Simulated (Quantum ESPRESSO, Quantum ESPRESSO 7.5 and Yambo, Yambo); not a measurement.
# A GW chain in Yambo: AlN (honeycomb monolayer)

How does a plane-wave GW calculation on AlN (honeycomb monolayer) run from the first input to the gap?

Method: PBE and many-body steps on it, plane waves, in Quantum ESPRESSO 7.5 and Yambo 5.3.0.

**1. The starting structure**

The cell holds 2 atoms: 1 Al and 1 N. Cell: a = 3.127 Å, b = 3.127 Å, c = 14.000 Å, α = 90.0°, β = 90.0°, γ = 120.0°. Vacuum lies along c.

The structure was relaxed with PBE. The runs that relaxed it are not among those shown.

**2. Ground state**

This step: Quantum ESPRESSO 7.5; DFT, PBE, plane waves, norm-conserving pseudopotentials.

The ground-state density comes first.

Input file pw.in:

```
&control
  calculation = 'scf'
  prefix = 'x'
  outdir = 'o'
  pseudo_dir = 'pseudo'
/
&system
  ibrav = 0
  nat = 2
  ntyp = 2
  ecutwfc = 72.0
  nbnd = 9
  force_symmorphic = .true.
/
&electrons
  conv_thr = 1e-10
  electron_maxstep = 80
  mixing_beta = 0.5
/
ATOMIC_SPECIES
  Al 26.982 Al.upf
  N 14.007 N.upf
CELL_PARAMETERS angstrom
  3.1271796065 -0.0000000001 0.0000000000
  -1.5635898031 2.7082169815 0.0000000000
  0.0000000000 0.0000000000 14.0000000000
ATOMIC_POSITIONS crystal
  Al 0.3333333333 0.6666666667 0.5000000000
  N 0.6666666667 0.3333333333 0.5000000000
K_POINTS automatic
  12 12 1 0 0 0
```

Started as:

```console
> OMP_NUM_THREADS=1 mpirun -n 8 pw.x -nk 8 -in pw.in > pw.out
```

Output:

```text
Program PWSCF v.7.5 starts

     This program is part of the open-source Quantum ESPRESSO suite
     for quantum simulation of materials; please cite
         "P. Giannozzi et al., J. Phys.:Condens. Matter 21 395502 (2009);
         "P. Giannozzi et al., J. Phys.:Condens. Matter 29 465901 (2017);
         "P. Giannozzi et al., J. Chem. Phys. 152 154105 (2020);
     in publications or presentations arising from this work. More details at
     Message from routine setup:
     using ibrav=0 with symmetry is DISCOURAGED, use correct ibrav instead

     G-vector sticks info

     bravais-lattice index     =            0
     lattice parameter (alat)  =       5.9095  a.u.
     unit-cell volume          =     800.1307 (a.u.)^3
     number of atoms/cell      =            2
     number of atomic types    =            2
     number of electrons       =         8.00
     number of Kohn-Sham states=            9
     kinetic-energy cutoff     =      72.0000  Ry
     charge density cutoff     =     288.0000  Ry
     scf convergence threshold =      1.0E-10
     mixing beta               =       0.5000
     number of iterations used =            8  plain     mixing
     Exchange-correlation= PBE
                           (   1   4   3   4   0   0   0)

     celldm(1)=   5.909513  celldm(2)=   0.000000  celldm(3)=   0.000000
     celldm(4)=   0.000000  celldm(5)=   0.000000  celldm(6)=   0.000000

     crystal axes: (cart. coord. in units of alat)
               a(1) = (   1.000000  -0.000000   0.000000 )
               a(2) = (  -0.500000   0.866025   0.000000 )
               a(3) = (   0.000000   0.000000   4.476877 )

     reciprocal axes: (cart. coord. in units 2 pi/alat)
               b(1) = (  1.000000  0.577350 -0.000000 )
               b(2) = (  0.000000  1.154701 -0.000000 )
               b(3) = ( -0.000000 -0.000000  0.223370 )
     Pseudo is Norm-conserving + core correction, Zval =  3.0
     Generated using ONCVPSP code by D. R. Hamann
     Using radial grid of 1876 points,  6 beta functions with:
     Pseudo is Norm-conserving + core correction, Zval =  5.0
     Generated using ONCVPSP code by D. R. Hamann
     Using radial grid of 1058 points,  4 beta functions with:
     Al                3.00    26.98200     Al( 1.00)
     N                 5.00    14.00700     N ( 1.00)

     12 Sym. Ops. (no inversion) found

   Cartesian axes

     site n.     atom                  positions (alat units)
         1        Al     tau(   1) = (  -0.0000000   0.5773503   2.2384387  )
         2        N      tau(   2) = (   0.5000000   0.2886751   2.2384387  )

     number of k points=    19
                       cart. coord. in units 2pi/alat
        k(    1) = (   0.0000000   0.0000000   0.0000000), wk =   0.0138889
        k(    2) = (   0.0000000   0.0962250   0.0000000), wk =   0.0833333
        k(    3) = (   0.0000000   0.1924501   0.0000000), wk =   0.0833333
        k(    4) = (   0.0000000   0.2886751   0.0000000), wk =   0.0833333
        k(    5) = (   0.0000000   0.3849002   0.0000000), wk =   0.0833333
        k(    6) = (   0.0000000   0.4811252   0.0000000), wk =   0.0833333
        k(    7) = (  -0.0000000  -0.5773503   0.0000000), wk =   0.0416667
        k(    8) = (   0.0833333   0.1443376   0.0000000), wk =   0.0833333
        k(    9) = (   0.0833333   0.2405626   0.0000000), wk =   0.1666667
        k(   10) = (   0.0833333   0.3367877   0.0000000), wk =   0.1666667
     [... 7 further rows ...]
        k(   18) = (   0.2500000   0.5292377   0.0000000), wk =   0.1666667
        k(   19) = (   0.3333333   0.5773503   0.0000000), wk =   0.0277778

     Dense  grid:    65915 G-vectors     FFT dimensions: (  32,  32, 144)

     Initial potential from superposition of free atoms

     starting charge       7.9975, renormalised to       8.0000
     Starting wfcs are    8 randomized atomic wfcs +    1 random wfcs

     per-process dynamical memory:    40.7 Mb

     Self-consistent Calculation

     iteration #  1     ecut=    72.00 Ry     beta= 0.50

     total energy              =     -25.20352879 Ry
     estimated scf accuracy    <       0.97476272 Ry

     iteration #  2     ecut=    72.00 Ry     beta= 0.50

     total energy              =     -25.47207382 Ry
     estimated scf accuracy    <       0.23320167 Ry

     iteration #  3     ecut=    72.00 Ry     beta= 0.50

     total energy              =     -25.50974869 Ry
     estimated scf accuracy    <       0.01024218 Ry

     iteration #  4     ecut=    72.00 Ry     beta= 0.50

     total energy              =     -25.51190593 Ry
     estimated scf accuracy    <       0.00689274 Ry

     iteration #  5     ecut=    72.00 Ry     beta= 0.50

     total energy              =     -25.51180396 Ry
     estimated scf accuracy    <       0.00066174 Ry

     iteration #  6     ecut=    72.00 Ry     beta= 0.50

     total energy              =     -25.51198914 Ry
     estimated scf accuracy    <       0.00018922 Ry

     iteration #  7     ecut=    72.00 Ry     beta= 0.50

     total energy              =     -25.51202000 Ry
     estimated scf accuracy    <       0.00000117 Ry

     iteration #  8     ecut=    72.00 Ry     beta= 0.50

     total energy              =     -25.51202142 Ry
     estimated scf accuracy    <       0.00000131 Ry

     iteration #  9     ecut=    72.00 Ry     beta= 0.50

     total energy              =     -25.51202138 Ry
     estimated scf accuracy    <       0.00000023 Ry

     iteration # 10     ecut=    72.00 Ry     beta= 0.50

     total energy              =     -25.51202146 Ry
     estimated scf accuracy    <       0.00000002 Ry

     iteration # 11     ecut=    72.00 Ry     beta= 0.50

     total energy              =     -25.51202146 Ry
     estimated scf accuracy    <          3.7E-09 Ry

     iteration # 12     ecut=    72.00 Ry     beta= 0.50

     total energy              =     -25.51202146 Ry
     estimated scf accuracy    <          1.0E-09 Ry

     iteration # 13     ecut=    72.00 Ry     beta= 0.50

     total energy              =     -25.51202146 Ry
     estimated scf accuracy    <          1.5E-10 Ry

     iteration # 14     ecut=    72.00 Ry     beta= 0.50

     End of self-consistent calculation

          k = 0.0000 0.0000 0.0000 (  8153 PWs)   bands (ev):

   -16.7954  -5.3911  -3.8420  -3.8420  -0.2256   1.8485   2.2442   3.9986
     4.2949

          k = 0.0000 0.0962 0.0000 (  8173 PWs)   bands (ev):

   -16.7212  -5.2959  -4.2252  -3.8983   0.0347   1.9527   2.4092   4.1940
     4.3563

          k = 0.0000 0.1925 0.0000 (  8202 PWs)   bands (ev):

   -16.5086  -5.1068  -5.0191  -4.0463   0.6308   2.2378   2.8748   4.5092
     4.7090

          k = 0.0000 0.2887 0.0000 (  8228 PWs)   bands (ev):

     [... further k-points ...]

     highest occupied, lowest unoccupied level (ev):    -3.1322   -0.2256

!    total energy              =     -25.51202146 Ry
     estimated scf accuracy    <          1.3E-11 Ry

     The total energy is the sum of the following terms:
     one-electron contribution =     -91.84505866 Ry
     hartree contribution      =      48.13247556 Ry
     xc contribution           =      -8.35612659 Ry
     ewald contribution        =      26.55668823 Ry

     convergence has been achieved in  14 iterations

     XML data file, charge density, pseudopotentials, collected wavefunctions

=------------------------------------------------------------------------------=
   JOB DONE.
=------------------------------------------------------------------------------=
```

Wall time 6.5 s (8 MPI ranks of Arm Neoverse V1, shared host); peak memory 0.65 GiB.

This step gave:

| Quantity | Value |
| --- | --- |
| total energy | -347.1087 eV |
| gap | 2.907 eV |
| k of the valence top | 0.3333, 0.3333, 0 |
| k of the conduction bottom | 0, 0, 0 |
| least direct gap | 3.616 eV |

The gap is indirect, with the least direct gap 0.71 eV higher.

**3. Bands along the symmetry lines**

Levels along a band path, at the cheap level, show where the edges lie and whether the meshes to come will hold them.

Input file pw.in:

```
&control
  calculation = 'bands'
  prefix = 'x'
  outdir = 'o'
  pseudo_dir = 'pseudo'
/
&system
  ibrav = 0
  nat = 2
  ntyp = 2
  ecutwfc = 72.0
  nbnd = 10
  force_symmorphic = .true.
/
&electrons
  conv_thr = 1e-9
  electron_maxstep = 80
  diago_full_acc = .true.
  diago_thr_init = 5e-6
/
ATOMIC_SPECIES
  Al 26.982 Al.upf
  N 14.007 N.upf
CELL_PARAMETERS angstrom
  3.1271796065 -0.0000000001 0.0000000000
  -1.5635898031 2.7082169815 0.0000000000
  0.0000000000 0.0000000000 14.0000000000
ATOMIC_POSITIONS crystal
  Al 0.3333333333 0.6666666667 0.5000000000
  N 0.6666666667 0.3333333333 0.5000000000
K_POINTS crystal
  25
  0.00000000 0.00000000 0.00000000 1
  0.06250000 0.00000000 0.00000000 1
  0.12500000 0.00000000 0.00000000 1
  0.18750000 0.00000000 0.00000000 1
  0.25000000 0.00000000 0.00000000 1
  0.31250000 0.00000000 0.00000000 1
  0.37500000 0.00000000 0.00000000 1
  0.43750000 0.00000000 0.00000000 1
  0.50000000 0.00000000 0.00000000 1
  0.47916667 0.04166667 0.00000000 1
  0.45833333 0.08333333 0.00000000 1
  0.43750000 0.12500000 0.00000000 1
  0.41666666 0.16666666 0.00000000 1
  0.39583333 0.20833333 0.00000000 1
  0.37500000 0.25000000 0.00000000 1
  0.35416666 0.29166666 0.00000000 1
  0.33333333 0.33333333 0.00000000 1
  0.29166666 0.29166666 0.00000000 1
  0.25000000 0.25000000 0.00000000 1
  0.20833333 0.20833333 0.00000000 1
  0.16666666 0.16666666 0.00000000 1
  0.12500000 0.12500000 0.00000000 1
  0.08333333 0.08333333 0.00000000 1
  0.04166667 0.04166667 0.00000000 1
  0.00000000 0.00000000 0.00000000 1
```

Output:

```text
[banner, memory and clock lines left out]
Program PWSCF v.7.5 starts

     Atomic positions and unit cell read from directory:
     o/x.save/

     Message from routine setup:
     using ibrav=0 with symmetry is DISCOURAGED, use correct ibrav instead

     G-vector sticks info

     bravais-lattice index     =            0
     lattice parameter (alat)  =       5.9095  a.u.
     unit-cell volume          =     800.1307 (a.u.)^3
     number of atoms/cell      =            2
     number of atomic types    =            2
     number of electrons       =         8.00
     number of Kohn-Sham states=           10
     kinetic-energy cutoff     =      72.0000  Ry
     charge density cutoff     =     288.0000  Ry
     Exchange-correlation= PBE
                           (   1   4   3   4   0   0   0)

     celldm(1)=   5.909513  celldm(2)=   0.000000  celldm(3)=   0.000000
     celldm(4)=   0.000000  celldm(5)=   0.000000  celldm(6)=   0.000000

     crystal axes: (cart. coord. in units of alat)
               a(1) = (   1.000000  -0.000000   0.000000 )
               a(2) = (  -0.500000   0.866025   0.000000 )
               a(3) = (   0.000000   0.000000   4.476877 )

     reciprocal axes: (cart. coord. in units 2 pi/alat)
               b(1) = (  1.000000  0.577350 -0.000000 )
               b(2) = (  0.000000  1.154701 -0.000000 )
               b(3) = ( -0.000000 -0.000000  0.223370 )
     Pseudo is Norm-conserving + core correction, Zval =  3.0
     Generated using ONCVPSP code by D. R. Hamann
     Using radial grid of 1876 points,  6 beta functions with:
     Pseudo is Norm-conserving + core correction, Zval =  5.0
     Generated using ONCVPSP code by D. R. Hamann
     Using radial grid of 1058 points,  4 beta functions with:
     Al                3.00    26.98200     Al( 1.00)
     N                 5.00    14.00700     N ( 1.00)

     12 Sym. Ops. (no inversion) found

   Cartesian axes

     site n.     atom                  positions (alat units)
         1        Al     tau(   1) = (  -0.0000000   0.5773503   2.2384387  )
         2        N      tau(   2) = (   0.5000000   0.2886751   2.2384387  )

     number of k points=    25
                       cart. coord. in units 2pi/alat
        k(    1) = (   0.0000000   0.0000000   0.0000000), wk =   0.0800000
        k(    2) = (   0.0625000   0.0360844   0.0000000), wk =   0.0800000
        k(    3) = (   0.1250000   0.0721688   0.0000000), wk =   0.0800000
[...]
[... 13 further rows ...]
        k(   24) = (   0.0416667   0.0721688   0.0000000), wk =   0.0800000
        k(   25) = (   0.0000000   0.0000000   0.0000000), wk =   0.0800000

     Dense  grid:    65915 G-vectors     FFT dimensions: (  32,  32, 144)

     The potential is recalculated from file :
     o/x.save/charge-density

     Starting wfcs are    8 randomized atomic wfcs +    2 random wfcs

     Band Structure Calculation

     End of band structure calculation

          k = 0.0000 0.0000 0.0000 (  8153 PWs)   bands (ev):

   -16.7954  -5.3911  -3.8420  -3.8420  -0.2256   1.8485   2.2442   3.9986
     4.2950   7.0151

          k = 0.0625 0.0361 0.0000 (  8169 PWs)   bands (ev):

   -16.7534  -5.3374  -4.0656  -3.8741  -0.0731   1.9076   2.3377   4.1099
     4.3301   7.0921

          k = 0.1250 0.0722 0.0000 (  8204 PWs)   bands (ev):

   -16.6307  -5.1790  -4.6302  -3.9635   0.3067   2.0771   2.6078   4.4219
     4.4255   7.1871

[...]
k = 0.0417 0.0722 0.0000 (  8186 PWs)   bands (ev):

   -16.7395  -5.3196  -4.1337  -3.8864  -0.0258   1.9270   2.3685   4.1464
     4.3415   7.1154

          k = 0.0000 0.0000 0.0000 (  8153 PWs)   bands (ev):

   -16.7954  -5.3911  -3.8420  -3.8420  -0.2256   1.8485   2.2442   3.9986
     4.2950   7.0156

     XML data file, pseudopotentials, collected wavefunctions
```

Run time: 3.4 s. Hardware: 8 MPI ranks; peak memory 0.52 GiB; 26 s of CPU time.

This step gave:

| Item | Value |
| --- | --- |
| gap | 2.907 eV |
| k of the valence top | 0.3333, 0.3333, 0 |
| k of the conduction bottom | 0, 0, 0 |
| least direct gap | 3.616 eV |

The gap is 2.907 eV, as in the run before at this level.

The electronic bands at the labelled points (eV, zero at the top of the highest filled band; v1 is the highest filled band, c1 the lowest empty one):

```csv
point,v4,v3,v2,v1,c1,c2,c3,c4
Γ,-13.66,-2.26,-0.71,-0.71,2.91,4.98,5.38,7.13
halfway,-13.06,-2.99,-1.46,-1.10,4.51,5.71,6.72,7.83
M,-12.28,-4.83,-1.45,-0.29,5.31,6.14,8.31,9.56
halfway,-12.20,-4.54,-2.35,-0.17,5.60,7.13,8.56,9.26
K,-12.09,-3.83,-3.61,0.00,6.01,8.08,8.31,9.15
halfway,-12.89,-3.25,-1.53,-1.22,5.00,5.84,7.17,8.02
Γ,-13.66,-2.26,-0.71,-0.71,2.91,4.98,5.38,7.13
```

The electronic bands as a text plot (rows in eV, shown from -8.0 to 7.4 only):

```
    7.1 |++++        ++            +          +++   +++      ++++
    6.5 |      ++++++         +++++                    +++
    5.8 |    ++   ++++++++++++     +++++++++++++++++++++++++++++
    5.2 |+++++++++   ++   +++++++++                 +++   +++++++
    4.5 |         +++                                  +++
    3.9 |      +++                                        +++
    3.2 | +++++                                              +++
    2.6 |+                                                      +
    2.0 |
    1.3 |
    0.7 |
    0.0 |                     ****************
   -0.6 |******        *******                ******      *******
   -1.3 | **********************                    ******   ***
   -1.9 | ********              ***              ***   *********
   -2.5 |*     ***                 ***        ***      ***      *
   -3.2 |         ***                 ***  ***      ***
   -3.8 |            **                *************
   -4.5 |              *****    *******
   -5.1 |                   ****
   -5.8 |
   -6.4 |
   -7.0 |
   -7.7 |
         Γ                   M           K                      Γ
```

**4. Empty states on the mesh, 12×12×1 mesh, 161 bands**

The sums over transitions need many empty states on a uniform mesh; this step solves for them.

Input file pw.in:

```
&control
  calculation = 'nscf'
  prefix = 'x'
  outdir = 'o'
  pseudo_dir = 'pseudo'
/
&system
  ibrav = 0
  nat = 2
  ntyp = 2
  ecutwfc = 72.0
  nbnd = 161
  force_symmorphic = .true.
/
&electrons
  conv_thr = 1e-9
  electron_maxstep = 80
  diago_full_acc = .true.
  diago_thr_init = 5e-6
/
ATOMIC_SPECIES
  Al 26.982 Al.upf
  N 14.007 N.upf
CELL_PARAMETERS angstrom
  3.1271796065 -0.0000000001 0.0000000000
  -1.5635898031 2.7082169815 0.0000000000
  0.0000000000 0.0000000000 14.0000000000
ATOMIC_POSITIONS crystal
  Al 0.3333333333 0.6666666667 0.5000000000
  N 0.6666666667 0.3333333333 0.5000000000
K_POINTS automatic
  12 12 1 0 0 0
```

Started as:

```console
> OMP_NUM_THREADS=1 mpirun -n 8 pw.x -nk 4 -in pw.in > pw.out
```

Output:

```text
[banner, memory and clock lines left out]
Program PWSCF v.7.5 starts

     Atomic positions and unit cell read from directory:
     o/x.save/

     Message from routine setup:
     using ibrav=0 with symmetry is DISCOURAGED, use correct ibrav instead

     bravais-lattice index     =            0
     lattice parameter (alat)  =       5.9095  a.u.
     unit-cell volume          =     800.1307 (a.u.)^3
     number of atoms/cell      =            2
     number of atomic types    =            2
     number of electrons       =         8.00
     number of Kohn-Sham states=          161
     kinetic-energy cutoff     =      72.0000  Ry
     charge density cutoff     =     288.0000  Ry
     Exchange-correlation= PBE
                           (   1   4   3   4   0   0   0)

     celldm(1)=   5.909513  celldm(2)=   0.000000  celldm(3)=   0.000000
     celldm(4)=   0.000000  celldm(5)=   0.000000  celldm(6)=   0.000000

     crystal axes: (cart. coord. in units of alat)
               a(1) = (   1.000000  -0.000000   0.000000 )
               a(2) = (  -0.500000   0.866025   0.000000 )
               a(3) = (   0.000000   0.000000   4.476877 )

     reciprocal axes: (cart. coord. in units 2 pi/alat)
               b(1) = (  1.000000  0.577350 -0.000000 )
               b(2) = (  0.000000  1.154701 -0.000000 )
               b(3) = ( -0.000000 -0.000000  0.223370 )
     Pseudo is Norm-conserving + core correction, Zval =  3.0
     Generated using ONCVPSP code by D. R. Hamann
     Using radial grid of 1876 points,  6 beta functions with:
     Pseudo is Norm-conserving + core correction, Zval =  5.0
     Generated using ONCVPSP code by D. R. Hamann
     Using radial grid of 1058 points,  4 beta functions with:
     Al                3.00    26.98200     Al( 1.00)
     N                 5.00    14.00700     N ( 1.00)

     12 Sym. Ops. (no inversion) found

   Cartesian axes

     site n.     atom                  positions (alat units)
         1        Al     tau(   1) = (  -0.0000000   0.5773503   2.2384387  )
         2        N      tau(   2) = (   0.5000000   0.2886751   2.2384387  )

     number of k points=    19
                       cart. coord. in units 2pi/alat
        k(    1) = (   0.0000000   0.0000000   0.0000000), wk =   0.0138889
        k(    2) = (   0.0000000   0.0962250   0.0000000), wk =   0.0833333
        k(    3) = (   0.0000000   0.1924501   0.0000000), wk =   0.0833333
[...]
[... 7 further rows ...]
        k(   18) = (   0.2500000   0.5292377   0.0000000), wk =   0.1666667
        k(   19) = (   0.3333333   0.5773503   0.0000000), wk =   0.0277778

     Dense  grid:    65915 G-vectors     FFT dimensions: (  32,  32, 144)

     The potential is recalculated from file :
     o/x.save/charge-density

     Starting wfcs are    8 randomized atomic wfcs +  153 random wfcs

     Band Structure Calculation

     End of band structure calculation

          k = 0.0000 0.0000 0.0000 (  8153 PWs)   bands (ev):

   -16.7954  -5.3911  -3.8420  -3.8420  -0.2256   1.8485   2.2442   3.9986
     4.2950   7.0151   7.3744   8.8440   8.8440  11.0825  11.7513  14.2890
    14.9142  14.9142  17.3960  18.2186  18.4900  18.4900  19.2424  20.4677
[...]
[... 9 further rows ...]
[...]
68.1791

          k = 0.0000 0.0962 0.0000 (  8173 PWs)   bands (ev):

[...]
[... 9 further rows ...]
[...]
69.1828

          k = 0.0000 0.1925 0.0000 (  8202 PWs)   bands (ev):

[...]
35.5822  36.3263  36.4159  38.0289  38.5531  38.7002  39.4319  39.8330
     [... 9 further rows ...]
    67.6958  67.7011  68.4290  68.7978  68.9820  69.0991  69.2165  70.1324
    70.4291

          k = 0.0000 0.2887 0.0000 (  8228 PWs)   bands (ev):

     [... further k-points ...]

     highest occupied, lowest unoccupied level (ev):    -3.1322   -0.2256

     XML data file, pseudopotentials, collected wavefunctions
```

Wall time 33 s (8 MPI ranks); peak memory 0.84 GiB.

Numbers from this step:

| Quantity | Value |
| --- | --- |
| gap | 2.907 eV |
| k of the valence top | 0.3333, 0.3333, 0 |
| k of the conduction bottom | 0, 0, 0 |
| least direct gap | 3.616 eV |
| k points computed | 19 |
| lowest point of the top converged band, above the valence top | 68.9329 eV |

On this mesh the gap is 2.907 eV.

(Continued in part 2 of 2.)

[Paths, hosts, dates, memory and timing lines, banners, echoed tables and standing remarks are left out of the program output.]

[Logs are printed without paths, hosts, clocks, repeated set-up lines and the standing remarks that a program may print on its own settings, such as how far it seeks lower states.]

[Runs of the session that timed out or met a known fault of the program may be left out.]

[Hosts, paths, dates, database ids (printed as entryN), source tags and the programs' standing remarks are cut or masked in the printed files.]
